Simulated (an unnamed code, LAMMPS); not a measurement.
# A frame of liquid Al34Mg23Si43 (at. %) from 1700 K, run at 300 K (115 atoms): a short ab initio trajectory, part 2 of 2

How do the atoms of a frame of liquid Al34Mg23Si43 (at. %) from 1700 K, run at 300 K (115 atoms) move, and what local order do they keep?

unnamed code; Kohn-Sham DFT, PBEsol, PAW (set soft_2), plane waves.

The cell: 39 Al, 26 Mg and 50 Si. The network of bonds at the start is that of the classical potential that made the cell. The cell was made at 1700 K but the dynamics is set to 300 K: the trajectory isn't one at 1700 K. Sampling is at Γ alone, for a cell whose shortest periodic width is 14 Å.

So far: The structure; Making the structure; Dynamics started at 300 K.

### 3. Dynamics started at 300 K (continued)

The trajectory, sampled:

```tsv
time (fs)	T (K)	potential (meV/atom)	conserved (meV/atom)
0.0	300	0.0	0.00
8.0	424	-16.0	-0.07
16.0	661	-46.9	-0.16
24.0	840	-71.9	-0.17
32.0	907	-85.4	-0.16
40.0	892	-90.1	-0.15
48.0	842	-90.1	-0.13
56.0	819	-92.4	-0.12
66.0	844	-102.0	-0.16
74.0	850	-108.7	-0.17
82.0	833	-113.1	-0.16
90.0	824	-118.8	-0.17
98.0	823	-125.6	-0.18
106.0	816	-132.0	-0.19
114.0	795	-136.5	-0.19
122.0	766	-139.7	-0.20
```

Mean square displacement from the first frame to the last: Al 0.52 Å², Mg 0.67 Å², Si 0.41 Å².

Mean square displacement against time lag:

```tsv
time lag (fs)	Al (Å²)	Mg (Å²)	Si (Å²)
2.0	3.1e-4	3.3e-4	2.6e-4
4.0	0.00123	0.00133	0.00103
6.0	0.00277	0.00300	0.00231
8.0	0.00495	0.00535	0.00411
14.0	0.0152	0.0165	0.0125
16.0	0.0199	0.0215	0.0163
18.0	0.0251	0.0272	0.0205
22.0	0.0372	0.0406	0.0301
24.0	0.0441	0.0481	0.0355
26.0	0.0514	0.0563	0.0413
28.0	0.0592	0.0651	0.0474
34.0	0.0848	0.0945	0.0674
36.0	0.0940	0.105	0.0745
38.0	0.103	0.117	0.0819
42.0	0.123	0.140	0.0971
44.0	0.133	0.153	0.105
46.0	0.143	0.166	0.113
48.0	0.153	0.179	0.121
54.0	0.184	0.220	0.145
56.0	0.194	0.234	0.153
58.0	0.205	0.248	0.161
62.0	0.225	0.277	0.178
```

Over the second half of 122 fs the temperature averages 822 K, falling from about 845 to 788 K (means over the first and last quarter of that half). The conserved energy stays within 0.20 meV/atom, peak to peak. From first frame to last Mg has the largest mean square displacement, 0.67 Å² at the end; the farthest move is 1.74 Å. The mean temperature of 822 K lies well off the 300 K of the input, so the thermostat hasn't yet brought the run to equilibrium. The run spans 0.12 ps, too short for its means to be equilibrium values.

### 4. Distances and neighbours late in the run

The g(r) is a mean over the second half.

Density 1.75 g/cm³, 25.53 Å³ an atom.

Mean of 17 frames. Pair distribution functions g(r), in bins of 0.2 Å:

```tsv
r (Å)	total	Si-Si	Si-Al	Si-Mg	Al-Al	Al-Mg	Mg-Mg
2.10	0.03	0.18	0.00	0.00	0.00	0.00	0.00
2.30	0.52	2.12	0.40	0.00	0.00	0.00	0.00
2.50	1.64	3.14	2.81	0.56	0.79	0.08	0.00
2.70	1.75	1.44	2.50	2.21	2.24	0.30	0.00
2.90	1.68	0.51	1.66	2.94	2.96	1.12	0.00
3.10	1.48	0.44	0.90	2.39	2.25	2.21	1.21
3.30	1.17	0.68	0.64	1.53	1.98	1.49	1.90
3.50	0.88	1.00	0.61	0.73	0.94	1.13	1.60
3.70	0.81	0.96	0.52	0.65	1.09	0.95	1.56
3.90	0.83	0.77	0.80	0.82	1.08	0.67	1.27
4.10	0.83	1.00	0.94	0.72	1.31	0.30	0.54
4.30	0.89	1.12	0.88	0.89	0.88	0.69	0.72
4.50	0.95	1.05	0.95	1.03	0.47	0.86	1.58
4.70	0.95	1.08	0.88	1.02	0.73	0.84	1.49
4.90	1.08	1.46	0.91	1.13	1.11	0.79	1.27
5.10	0.96	0.85	0.90	1.01	1.06	0.76	1.79
5.30	1.00	0.85	1.04	0.89	1.31	0.98	1.11
5.50	1.06	0.93	1.26	0.86	0.98	1.19	0.93
5.70	1.02	1.06	1.00	0.89	1.09	1.05	1.16
5.90	1.10	1.11	1.06	0.95	1.33	1.27	0.85
6.10	1.01	1.04	1.09	0.87	1.15	0.97	0.74
6.30	0.95	0.72	1.02	1.08	0.82	1.02	0.95
6.50	1.00	0.82	1.14	1.08	0.96	0.94	0.95
6.70	0.94	0.88	0.85	1.12	0.86	0.93	1.06
6.90	0.98	1.02	0.94	1.18	0.89	0.85	0.75
7.10	0.98	0.99	0.92	1.06	0.97	0.99	0.90
```

### 5. Single point at the last frame

The last frame is solved once more, with the analyses that the dynamics left out.

The input, input.yaml:

```yaml
crystal:
  lattice:
    - [14.31939, 0.0, 0.0]
    - [0.0, 14.31939, 0.0]
    - [0.0, 0.0, 14.31939]
  atoms:
    - { symbol: Al, position: [0.84394, 0.09416, 0.59431] }
    - { symbol: Al, position: [0.72536, 0.7889, 0.01738] }
    - { symbol: Al, position: [0.21405, 0.59093, 0.23424] }
    - { symbol: Al, position: [0.57359, 0.90457, 0.91554] }
    - { symbol: Al, position: [0.25093, 0.63005, 0.91945] }
    - { symbol: Al, position: [0.66411, 0.34507, 0.41103] }
    - { symbol: Al, position: [0.69092, 0.51148, 0.273] }
    - { symbol: Al, position: [0.79097, 0.67791, 0.74533] }
    - { symbol: Al, position: [0.73065, 0.96605, 0.01295] }
    - { symbol: Al, position: [0.28703, 0.53157, 0.75723] }
    - { symbol: Al, position: [0.1052, 0.35846, 0.62321] }
    - { symbol: Al, position: [0.02487, 0.83461, 0.74252] }
    - { symbol: Al, position: [0.08511, 0.6296, 0.72249] }
    - { symbol: Al, position: [0.82669, 0.61701, 0.97921] }
    - { symbol: Al, position: [0.13559, 0.78983, 0.91759] }
    - { symbol: Al, position: [0.89671, 0.98914, 0.11405] }
    - { symbol: Al, position: [0.98001, 0.44504, 0.75477] }
    - { symbol: Al, position: [0.04154, 0.80268, 0.40282] }
    - { symbol: Al, position: [0.13921, 0.67481, 0.06401] }
    - { symbol: Al, position: [0.75474, 0.28434, 0.2744] }
    - { symbol: Al, position: [0.40102, 0.45626, 0.91475] }
    - { symbol: Al, position: [0.67365, 0.64731, 0.12598] }
    - { symbol: Al, position: [0.16029, 0.33776, 0.09723] }
    - { symbol: Al, position: [0.2349, 0.3466, 0.92976] }
    - { symbol: Al, position: [0.75681, 0.09401, 0.86849] }
    - { symbol: Al, position: [0.02706, 0.30929, 0.28337] }
    - { symbol: Al, position: [0.707, 0.02583, 0.28763] }
    - { symbol: Al, position: [0.29105, 0.75154, 0.69409] }
    - { symbol: Al, position: [0.03845, 0.54397, 0.96163] }
    - { symbol: Al, position: [0.87627, 0.89235, 0.34333] }
    - { symbol: Al, position: [0.55727, 0.86649, 0.12507] }
    - { symbol: Al, position: [0.70022, 0.16769, 0.4971] }
    - { symbol: Al, position: [0.07854, 0.9728, 0.99462] }
    - { symbol: Al, position: [0.95861, 0.8027, 0.03069] }
    - { symbol: Al, position: [0.8856, 0.75617, 0.59144] }
    - { symbol: Al, position: [0.08584, 0.94246, 0.54571] }
    - { symbol: Al, position: [0.31037, 0.447, 0.08492] }
    - { symbol: Al, position: [0.92028, 0.14095, 0.28316] }
    - { symbol: Al, position: [0.01967, 0.63975, 0.25969] }
    - { symbol: Mg, position: [0.50811, 0.49412, 0.75312] }
    - { symbol: Mg, position: [0.3313, 0.15655, 0.90945] }
    - { symbol: Mg, position: [0.43127, 0.43557, 0.40314] }
    - { symbol: Mg, position: [0.63895, 0.63846, 0.88254] }
    - { symbol: Mg, position: [0.29682, 0.9984, 0.77056] }
    - { symbol: Mg, position: [0.74929, 0.83299, 0.20525] }
    - { symbol: Mg, position: [0.76118, 0.41153, 0.0933] }
    - { symbol: Mg, position: [0.56796, 0.77463, 0.67524] }
    - { symbol: Mg, position: [0.69362, 0.80162, 0.42598] }
    - { symbol: Mg, position: [0.2874, 0.26807, 0.71076] }
    - { symbol: Mg, position: [0.87317, 0.5387, 0.58359] }
    - { symbol: Mg, position: [0.17492, 0.12921, 0.30377] }
    - { symbol: Mg, position: [0.43366, 0.04236, 0.09773] }
    - { symbol: Mg, position: [0.63033, 0.30871, 0.64705] }
    - { symbol: Mg, position: [0.29893, 0.1942, 0.47446] }
    - { symbol: Mg, position: [0.22239, 0.92175, 0.36659] }
    - { symbol: Mg, position: [0.96518, 0.23228, 0.75886] }
    - { symbol: Mg, position: [0.56901, 0.10152, 0.91312] }
    - { symbol: Mg, position: [0.50255, 0.58256, 0.14735] }
    - { symbol: Mg, position: [0.62375, 0.35416, 0.89714] }
    - { symbol: Mg, position: [0.3881, 0.8062, 0.97697] }
    - { symbol: Mg, position: [0.48377, 0.21744, 0.21084] }
    - { symbol: Mg, position: [0.38879, 0.75649, 0.46251] }
    - { symbol: Mg, position: [0.88344, 0.31435, 0.4667] }
    - { symbol: Mg, position: [0.62898, 0.05167, 0.69309] }
    - { symbol: Mg, position: [0.76928, 0.14005, 0.12222] }
    - { symbol: Si, position: [0.47791, 0.28878, 0.52481] }
    - { symbol: Si, position: [0.95051, 0.60471, 0.10512] }
    - { symbol: Si, position: [0.11578, 0.96204, 0.81575] }
    - { symbol: Si, position: [0.78043, 0.65464, 0.27682] }
    - { symbol: Si, position: [0.23206, 0.40358, 0.2517] }
    - { symbol: Si, position: [0.01915, 0.26801, 0.04953] }
    - { symbol: Si, position: [0.41591, 0.99078, 0.91926] }
    - { symbol: Si, position: [0.80164, 0.47183, 0.84493] }
    - { symbol: Si, position: [0.61603, 0.03767, 0.14184] }
    - { symbol: Si, position: [0.31157, 0.69624, 0.10377] }
    - { symbol: Si, position: [0.55153, 0.1848, 0.37574] }
    - { symbol: Si, position: [0.9139, 0.3603, 0.93072] }
    - { symbol: Si, position: [0.48414, 0.19393, 0.74789] }
    [... 31 atom lines left out ...]
    - { symbol: Si, position: [0.4407, 0.62464, 0.61783] }
    - { symbol: Si, position: [0.99564, 0.70476, 0.86582] }
    - { symbol: Si, position: [0.46092, 0.04774, 0.45253] }
    - { symbol: Si, position: [0.46615, 0.27504, 0.98905] }
    - { symbol: Si, position: [0.08166, 0.47393, 0.23853] }
    - { symbol: Si, position: [0.1685, 0.11492, 0.62601] }
kpoints:
  mp_grid: { grid: [1, 1, 1] }
hamiltonian:
  xc: pbesol
scf:
  occupations: { method: gaussian, width: 0.025 }
output:
  forces: true
  stress: true
  populations: true
  dos:
    method: { smearing: { sigma: 0.08 } }
    de: 0.1
    projected: { site_lists: { Al: [Al], Mg: [Mg], Si: [Si] } }
  eigenvalues: true
  write_density: true
  write_potential: true
  volumetric_format: npy
```

The run is started by

```bash
> dft run input.yaml --threads 4 --pin off --max-ram 8192MiB --backend cpu --events-out ev --progress --plain --runs-dir out
```

Numbers of over 12 decimals in the logs are rounded to 6 here.

Log:

```text
[...]
Crystal: 115 atoms, lattice volume = 2936.118 Å³
Basis set: ecut = 420 eV, 57363 PW (Γ), exchange–correlation on 192×192×192 points (8 copies of the dense FFT grid, shifted against one another)
Bands: 404, of which v1, the nominal top of the filled ones, is band 289 counted from 1 (288 counted from 0)
Symmetry: 1 space group operations
[...]
k-points: 1
[...]
SCF iter   1: F=—  HF=-101188.583124 eV  |F-HF|=—  |Δ(HF+E_count)|=         —  Δρ=3.51e-3  dr2=1.50e0  ethr=1.77e-3  ⟨swp⟩=7.0  Hψ=1759  notcnv=0  defer=59
[...]
SCF iter  10: F=-101188.359853 eV  HF=-101188.359853 eV  |F-HF|=5.26e-8  |Δ(HF+E_count)|=   5.23e-8  Δρ=8.32e-7  dr2=7.04e-8  ethr=1.73e-11  ⟨swp⟩=20.0  Hψ=3356  notcnv=0
SCF 1 converged in 10 iterations: F = -101188.359853 eV  dr2 = 7.04e-8
[...]
SCF converged after 10 iterations
Free energy (F): -101188.359853 eV
[...]
Internal energy: -101188.343910 eV  (E = F + TS)
E sigma→0 (E₀):  -101188.351882 eV
Entropy (-TS):   -0.015943 eV (-0.139 meV/atom)
Fermi energy:    4.174296 eV
[...]
--- Forces (eV/Å), atoms counted from 1 ---
  atom   1  Al    -0.00861818    -0.37997586     0.36452253
  atom   2  Al     0.17992000    -0.61867456    -0.64384984
  atom   3  Al     0.39696082     0.24165106    -0.18574770
  atom   4  Al    -0.05186689    -0.71906719    -0.19458550
  atom   5  Al     0.18818099    -0.18001819     0.06806277
  atom   6  Al    -0.63260172     0.26923528     0.75531105
  atom   7  Al    -0.05125694    -0.51772469    -0.04173388
  atom   8  Al    -0.26702331    -0.32462560    -0.49670534
  atom   9  Al    -0.86272266     0.82240104     0.83566822
  atom  10  Al     0.04007599     0.00940875    -0.29418448
  atom  11  Al    -0.43101563    -0.31609454    -0.20693752
  atom  12  Al    -0.07255475    -0.21647957    -0.09350046
  atom  13  Al     0.06681006     0.01880877    -0.21884915
  atom  14  Al    -0.14156118    -0.03524907     0.03705447
[...]
atom 114  Si    -0.87748470    -0.60973705    -0.34374957
  atom 115  Si     0.65488756     0.11104012    -0.28143979
  max |Σ_I F_I| component: 5.33e-5 eV/Å
--- Stress (GPa, compression-positive) ---
       -4.655427       0.594860       0.530714
        0.594860      -5.582908       0.165307
        0.530714       0.165307      -4.929404
  P = ⅓ Tr σ = -5.0559 GPa (-50.559 kbar)
--- Band table (eV) ---
[...]
--- Löwdin populations: 115 sites ---
  site symbol       q [e]
     0     Al      3.1626
     1     Al      3.2158
     2     Al      2.8113
[...]
114     Si      4.3170
  spilling = 0.013408 (of n_electrons = 577.000000)
```

The job ended after 42 s (4 threads of Arm Neoverse V2, shared host; peak memory 3.4 GiB; 2.7 min of CPU time).

Read from the output:

| Quantity | Value |
| --- | --- |
| free energy | -101188.3599 eV |
| free energy per atom | -879.8988 eV/atom |
| SCF cycles | 10 |
| pressure | -5.056 GPa |
| r.m.s. force component | 0.4685 eV/Å |
| longest force | 2.121 eV/Å |
| Fermi energy | 4.174 eV |
| levels partly filled by over 2 per cent | 2 |
| spilling of the projection | 0.01341 |

Length of the force by element:

```tsv
element	coordination	atoms	mean length of the force (eV/Å)	spread	least	most
Al	all	39	0.668	0.389	0.113	1.70
Mg	all	26	0.505	0.258	0.119	1.09
Si	all	50	0.827	0.445	0.296	2.12
```

Löwdin charges by element (they lack the spilled electrons, 0.067 e an atom on average):

```tsv
element	coordination	atoms	mean charge (e)	spread	least	most
Al	all	39	-0.124	0.200	-0.491	0.279
Mg	all	26	1.21	0.128	0.909	1.40
Si	all	50	-0.377	0.293	-1.47	0.0367
```

States in the cell by windows of 1 eV, zero at the Fermi level; the larger projections on atomic orbitals stand beside the total:

```tsv
from (eV)	to (eV)	total	Si p	Al p	Si s	Al s	Mg s
-14	-12	0.0	0.0	0.0	0.0	0.0	0.0
-12	-11	2.1	0.3	0.2	1.4	0.2	0.1
-11	-10	10.2	1.5	1.3	6.2	0.9	0.2
-10	-9	19.6	3.0	2.9	10.9	2.1	0.7
-9	-8	19.1	3.5	3.0	9.8	1.9	0.7
-8	-7	23.3	5.0	3.4	11.3	2.7	0.7
-7	-6	22.9	6.5	3.2	8.4	3.9	0.7
-6	-5	29.0	8.9	5.2	6.7	6.8	1.2
-5	-4	33.9	14.3	6.1	4.1	6.9	2.2
-4	-3	46.4	23.3	9.6	4.1	5.6	3.2
-3	-2	52.5	27.5	12.2	3.6	4.6	3.5
-2	-1	55.9	27.7	14.5	3.5	4.6	3.8
-1	0	54.1	23.9	14.9	3.5	4.8	3.8
0	1	56.7	21.1	16.3	3.6	5.2	4.6
1	2	61.9	19.7	18.0	3.9	5.0	5.2
2	3	67.7	19.6	18.7	3.8	4.5	4.8
```

The curve was stored every 0.10 eV, coarse against its broadening of 0.08 eV, so these counts are rough.

The stored curve holds about 369 of the 577 electrons; the rest, give or take the few that broadening carries across the Fermi level, lie in deeper levels below its range.

The levels nearest the highest filled one (over half full), pooled over k-points and spins:

```tsv
level less the highest filled one (eV)	occupation
-0.192	2
-0.154	2
-0.0975	2
-0.0574	2
-0.0401	2
0	2
0.102	0.956
0.137	0.044
0.177	0
0.251	0
0.269	0
0.308	0
```

Electrostatic potential energy in the ac plane at fractional y = 0.281, with atoms of Al and Mg and Si within 0.2 Å of it. With pseudopotentials it is smooth inside the atoms' cores, unlike the true potential.

Ten even steps from '0' (-45 eV) to '9' (8 eV), each cell a mean:
```
8888899988899999620027999999862126899998
8632478887789999876678998899840004888899
8300058988899999999999988889975357999999
8643479999999999999999999999999999999999
8888999999999999999999999999999999999878
7899999998756799999999999999999999998755
8999999987100489999999998889999999998877
9999999997412689999999975357899999999999
9998889999888899999999862026899999999999
8998889999999999998789987678999999999988
8999999999999999851026899999999999999888
9998788999999999840005899999999998767889
9973114799999999975468999988999987403689
9961002799999999999999999877899998656799
9987557899988778999999998877899999988999
7788999999962004899999999998887899999998
6667899999851003899999999998666668999986
6657899999987568999899999998668668999986
7778999999999999988788999999766679999998
9999999999999999998888999999999999999999
9999987789999999999999999999999999999999
4468876679999999999999899999999999999986
0016887889999999987788999999999999999972
2247999999999999720037999999998889999985
```
Columns run along a (14.3 Å; values clipped at the 3rd and 97th percentile), rows up along c (14.3 Å). Atoms in or near the plane, at fractional coordinates: Al at (0.75, 0.27), Mg at (0.29, 0.71), Si at (0.48, 0.52), Si at (0.02, 0.05), Si at (0.12, 0.44), Si at (0.78, 0.94), Si at (0.08, 0.89), Si at (0.34, 0.32), Si at (0.47, 0.99).

Valence density in the ac plane at fractional y = 0.281, with atoms of Al and Mg and Si within 0.2 Å of it. It is the smooth field of the valence electrons, not physical close to the nuclei.

Ten steps, logarithmic in the rise over the least value, from '0' (0 e/Å³) to '9' (15 e/Å³), each cell a mean:
```
2222211111110011221122110001122222211112
2222222111111101122221110011221122222111
2211222111111000011111000011122222211111
2222221111110000000000000000011111101111
1111110000000000000000000000000000000111
1110000000132100011111000000000000000133
1000000001799510011111110000000000000111
1111000001587310000111114541000000000011
1111111100011000000111126862000000000111
2111111000000001111221112221000000001112
1111111000000001122222211111000000011122
1112221100000001221122211111110000122111
1122222211000001122222111111111001575211
1122112211111111111111111111111001243100
1122222111112221110011111111111100000000
1122211001122122210001111111221111000011
1111110001122112211011111111111111000111
1111100000112222111111110011100111000111
1111100000001111111111100001111111000011
1111000000000000000111100000011100000000
1111111110000000000111110000000000000001
2222221110000000011122111000000000000112
1123221110000000112222211000000100000122
2222211111000001221222210000112211111122
```
Columns run along a (14.3 Å), rows up along c (14.3 Å). Atoms in or near the plane, at fractional coordinates: Al at (0.75, 0.27), Mg at (0.29, 0.71), Si at (0.48, 0.52), Si at (0.02, 0.05), Si at (0.12, 0.44), Si at (0.78, 0.94), Si at (0.08, 0.89), Si at (0.34, 0.32), Si at (0.47, 0.99).

Mean Löwdin charges: Al -0.12, Mg +1.21, Si -0.38 e (they miss 1.3 % of the electrons, so they add up to more than the cell's charge). Within 0.4 eV of the Fermi level the largest share is Si p (44 % of the projected weight).

The surroundings of Si101, which bears the longest force, nearest first, numbered as they follow in the input and with coordinates relative to it.

```tsv
atom	x	y	z	distance (Å)	Löwdin charge (e)	Fx	Fy	Fz (eV/Å)
Si101	0.00	0.00	0.00	0.00	-0.14	-0.85	1.76	0.81
Al30	0.56	-1.79	-1.26	2.26	-0.22	0.66	-1.19	-1.02
Al1	0.10	1.10	2.33	2.58	-0.16	-0.01	-0.38	0.36
Si102	-2.61	-0.29	0.38	2.65	-0.31	-0.35	0.11	-0.24
Al27	-1.86	0.12	-2.06	2.78	-0.07	0.53	0.05	0.68
Al38	1.19	1.77	-2.12	3.01	-0.15	-0.38	-0.15	0.02
Al32	-1.96	2.15	0.94	3.06	-0.27	-0.35	0.35	-0.42
Si90	3.28	1.40	0.69	3.63	-0.19	0.50	-0.54	-0.39
Mg48	-2.06	-3.09	-0.08	3.71	1.23	0.12	0.02	0.00
Si98	2.00	2.72	2.09	3.97	-0.54	0.47	0.53	0.31
Al36	3.56	-1.07	1.64	4.06	0.08	0.08	-0.04	0.27
Al18	2.93	-3.08	-0.41	4.26	-0.16	-0.21	-0.22	-0.28
Si88	0.46	-4.23	-0.47	4.28	-0.31	0.21	0.03	0.45
Mg63	0.66	4.25	0.51	4.33	1.17	-0.47	0.20	-0.49
Mg45	-1.26	-2.64	-3.24	4.36	1.36	0.28	0.07	-0.11
Al35	0.69	-3.74	2.29	4.44	-0.14	-1.41	-0.57	-0.28
```

### 6. Outcome

| Property | Result |
| --- | --- |
| mean temperature, second half | 821.8 K |
| temperature swing, second half | 22.03 K |
| slope of the conserved energy against time, by least squares | -0.8184 meV/atom/ps |
| free energy per atom | -879.8988 eV/atom |
| pressure | -5.056 GPa |
| r.m.s. force component | 0.4685 eV/Å |
| wall time of the 2 DFT runs | 19 min |

**Reading.** Over the second half of 122 fs the temperature averages 822 K, falling from about 845 to 788 K (means over the first and last quarter of that half). The conserved energy stays within 0.20 meV/atom, peak to peak. The mean temperature of 822 K lies well off the 300 K of the input, so the thermostat hasn't yet brought the run to equilibrium. The run spans 0.12 ps, too short for its means to be equilibrium values. 2 levels are partly filled, by over 2 % (at Γ alone): no clear gap opens at this level.

What to keep in mind: The pressure of -5.1 GPa is that of one thermal frame at a volume set beforehand, without the kinetic term.

[Logs are printed without paths, hosts, clocks, repeated set-up lines and the standing remarks that a program may print on its own settings, such as how far it seeks lower states.]

[Hosts, paths, dates, database ids (printed as entryN), source tags and the programs' standing remarks are cut or masked in the printed files.]
